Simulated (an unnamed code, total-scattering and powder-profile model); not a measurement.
# One structure, several PDFs: ZnCr2As2

Space group P-3m1 (no. 164), a = 4.4259 Å, c = 4.9916 Å.

| site | atom | x | y | z |
| --- | --- | --- | --- | --- |
| 2d | As | 2/3 | 1/3 | 0.3044 |
| 1a | Zn | 0 | 0 | 0 |
| 2d | Cr | 2/3 | 1/3 | 0.8090 |

A made-up structure: cell and coordinates come from a PBE relaxation of a made-up starting structure.

G(r) = 4πr[ρ(r) − ρ₀] is calculated in real space: each pair gives a Gaussian of variance (Ui + Uj)(1 − δ₂/r² + Qbroad²r²) and weight bi bj/⟨b⟩², damped by exp(−(Qdamp r)²/2) and cut at Qmax. Base settings: neutron weights, Uiso As 0.0084, Zn 0.0078, Cr 0.0096 Å², Qmax 40 Å⁻¹, Qdamp 0.006 Å⁻¹, Qbroad 0.01 Å⁻¹, δ₂ 2.5 Å², r up to 8.0 Å.

Maxima of clear prominence from the shortest distance on (24 at most), r in Å (G in Å⁻²): 2.63 (3.6), 2.98 (2.4), 4.39 (3.4), 5.10 (6.0), 6.12 (-1.4), 6.76 (5.8), 7.58 (1.9).

Change: Qmax to 35.

Maxima: 2.63 (3.6), 2.98 (2.4), 4.39 (3.4), 5.10 (6.0), 6.12 (-1.4), 6.76 (5.8), 7.58 (1.9). Against the base, the maximum nearest 2.63 Å goes from 3.6 to 3.6 Å⁻² (shells may merge or split there), the r.m.s. of G beyond 5.6 Å goes from 2.73 to 2.73 and the largest change of G is -0.0 Å⁻², at 4.4 Å. Qmax sets the resolution: a lower cut widens all peaks alike and adds ripples of period 2π/Qmax.

Change: the radiation to x-rays.

Maxima: 2.63 (4.2), 4.39 (2.9), 5.10 (6.7), 6.11 (-1.5), 6.76 (5.9), 7.58 (1.6). Against the base, the maximum nearest 2.63 Å goes from 3.6 to 4.2 Å⁻² (shells may merge or split there), the r.m.s. of G beyond 5.6 Å goes from 2.73 to 2.70 and the largest change of G is +0.7 Å⁻², at 5.1 Å. Distances stay, weights change with bi bj.

Change: Qdamp to 0.005.

Maxima: 2.63 (3.6), 2.98 (2.4), 4.39 (3.4), 5.10 (6.0), 6.12 (-1.4), 6.76 (5.8), 7.58 (1.9). Against the base, the maximum nearest 2.63 Å goes from 3.6 to 3.6 Å⁻² (shells may merge or split there), the r.m.s. of G beyond 5.6 Å goes from 2.73 to 2.73 and the largest change of G is +0.0 Å⁻², at 6.9 Å. Qdamp scales G by exp(−(Qdamp r)²/2), so it lowers the near peaks least.

Change: δ₂ to 0.

Maxima: 2.64 (3.1), 4.39 (3.0), 5.10 (5.6), 6.12 (-1.4), 6.76 (5.7), 7.58 (1.9). Against the base, the maximum nearest 2.63 Å goes from 3.6 to 3.1 Å⁻² (shells may merge or split there), the r.m.s. of G beyond 5.6 Å goes from 2.73 to 2.68 and the largest change of G is -0.6 Å⁻², at 2.6 Å. δ₂ narrows mostly the nearest peaks, as correlated motion does.

**Question.** One more setting was changed from the base, and the maxima became 2.71 (3.2), 4.27 (2.0), 5.13 (4.4), 6.80 (5.2), 7.71 (1.6). Which, and how?

Against the base, the maximum nearest 2.63 Å goes from 3.6 to 3.2 Å⁻² (shells may merge or split there), the r.m.s. of G beyond 5.6 Å goes from 2.73 to 2.50, the largest change of G is +2.2 Å⁻², at 4.2 Å and the ripple well below the shortest distance goes from 0.00 to 0.19. The change: Qmax to 8. Qmax sets the resolution: a lower cut widens all peaks alike and adds ripples of period 2π/Qmax.

Measured cost of a run of the study that this comes from (unnamed code, cell relaxation, PBE, spin-polarised, ZnCr2As2, 5 atoms, k-mesh 8×8×4, cutoff 420 eV): 98 s on 4 threads of Arm Neoverse V2, shared host.

[A formula made up here can match a known compound.]
